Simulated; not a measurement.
Entries from a set of simulations; values are calculated unless marked as measured.

### NaGeBr3 (built on the sites of a database entry of CsGeBr3): relaxing the cell for a phonon run

It takes space group R3m (No. 160, trigonal). The conventional cell has a = 7.592 Å, b = 7.592 Å, c = 10.279 Å, α = 90.00°, β = 90.00°, γ = 120.00°. Nearest to Na lie 3 Br at 2.92 Å. Nearest to Ge lie 6 Br at 2.56 to 3.03 Å. Nearest to Br lie 2 Ge at 2.56 to 3.03 Å and 1 Na at 2.92 Å. Farther neighbours and most contacts between anions are not listed.

```yaml
method: DFT PBEsol, scalar-relativistic, plane waves, PAW
program: unnamed code
settings_of_one_run: cutoff 420 eV, 6×6×6 k-mesh, fixed occupations
cost: 4 runs, 36 s in all on 8 threads of Intel Xeon Platinum 8488C (Sapphire Rapids), shared host (the runs of this entry)
notes: The structure was built from a prototype and need not be the compound’s stable phase. The starting cell was built on a prototype and not taken from a measurement, so the phase need not exist.
space_group_after_relaxation_within_0p01_a: R3m
lattice_constant_a: 7.592 Å
lattice_constant_b: 7.592 Å
lattice_constant_c: 10.279 Å
volume_per_atom: 34.2 Å³
gap_on_the_k_mesh: 0.830 eV
```

The largest force component left is 0.72 meV/Å and the pressure is -0.002 GPa, within the tolerances set. The cell now holds 34.20 Å³/atom. The relaxation keeps the symmetry of its start, so it says nothing on stability against lower symmetry.

[Logs are printed without paths, hosts, clocks, repeated set-up lines and the standing remarks that a program may print on its own settings, such as how far it seeks lower states.]

[Hosts, paths, dates, database ids (printed as entryN), source tags and the programs' standing remarks are cut or masked in the printed files.]
